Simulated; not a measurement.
# RbH (model cell, started as layered BN type): vibrational entropy S against temperature, fitted and tested on a withheld row

System: RbH (model cell, started as layered BN type), 2 Rb and 2 H in the cell, space group P6_3/mmc. Cell as run: a = 4.955, b = 4.955, c = 5.889 Å, angles 90.0, 90.0, 120.0°, 4 atoms. From the study “RbH (model cell, started as layered BN type): from the cell to its phonons”.

Method: DFT PBEsol, scalar-relativistic, plane waves, PAW; PAW set soft_1. Settings shared by all rows: cutoff 420 eV, 6×6×4 k-mesh, 3×3×2 q-mesh, fixed occupations, PAW set soft 1. The program's warnings: phonon interpolation lacks quadrupole term. Without the field, the optical modes at Γ span 55 to 568 cm⁻¹. With the macroscopic field of the longitudinal modes the top of the zone-centre spectrum lies at 728 cm⁻¹, against 568 cm⁻¹ without it. The starting cell was built on a prototype and not taken from a measurement, so the phase need not exist. These are harmonic frequencies at zero temperature: anharmonic shifts, linewidths and thermal expansion are left out.

Harmonic thermodynamic functions per atom, from the density of states. Interpolated from a 3×3×2 q mesh.

The table, with one value held back:

```tsv
temperature (K)	vibrational entropy S (J/mol-atom/K)
0	0.00
50	8.05
100	15.65
200	25.15
300	32.35
400	38.23
500	?
600	47.29
700	50.90
800	54.07
900	56.90
1000	59.45
```

Fit the rows given and predict the vibrational entropy S at temperature = 500 K.

**Law.** At high temperature the harmonic entropy is S = 3R [ln(T/θ₀) + 1] + b/T², with kθ₀ the geometric mean of ħω, so S − 3R ln T is a straight line in 1/T² (3R = 24.943 J/(mol K), T in K). Only rows from 300 K up are used. In symbols, S − 3R ln T = c0 + c1 (10⁴/T²), with vibrational entropy S in J/mol-atom/K.

**Fit.** Least squares on 7 rows: the means are 0.0371096 for 10⁴/T² and -112.03 for S − 3R ln T; the sums about the means are Sxx = 0.00829651 and Sxy = 0.241287. So c1 = Sxy/Sxx = 29.083 and c0 = -112.03 − c1 × 0.0371096 = -113.109.

```tsv
temperature (K)	10⁴/T²	S − 3R ln T	computed	fit	computed − fit
300	0.11111	-109.9217	32.35	32.394	-0.044
400	0.0625	-111.2175	38.23	38.156	0.074
600	0.027778	-112.2712	47.29	47.260	0.030
700	0.020408	-112.5062	50.90	50.891	0.009
800	0.015625	-112.6669	54.07	54.082	-0.012
900	0.012346	-112.7749	56.90	56.925	-0.025
1000	0.01	-112.8529	59.45	59.485	-0.035
```

The intercept is 3R (1 − ln θ₀), so θ₀ = exp(1 − c0/3R) = 253 K, or 176 cm⁻¹.

**Prediction.** At temperature = 500 K, 10⁴/T² = 0.04, the fit gives S − 3R ln T = -111.9457, so the law predicts 43.068 J/mol-atom/K. The computed value is 43.13 J/mol-atom/K, 0.062 above the prediction (0.1 % of it). The row lies between fitted rows, so this is an interpolation.

The run (DFPT phonons, PBEsol, RbH, 4 atoms, k-mesh 6×6×4, cutoff 420 eV, q-mesh 3×3×2) took 39 s on 4 threads of Intel Xeon Platinum 8488C (Sapphire Rapids), shared host.

[Logs are printed without paths, hosts, clocks, repeated set-up lines and the standing remarks that a program may print on its own settings, such as how far it seeks lower states.]

[Hosts, paths, dates, database ids (printed as entryN), source tags and the programs' standing remarks are cut or masked in the printed files.]
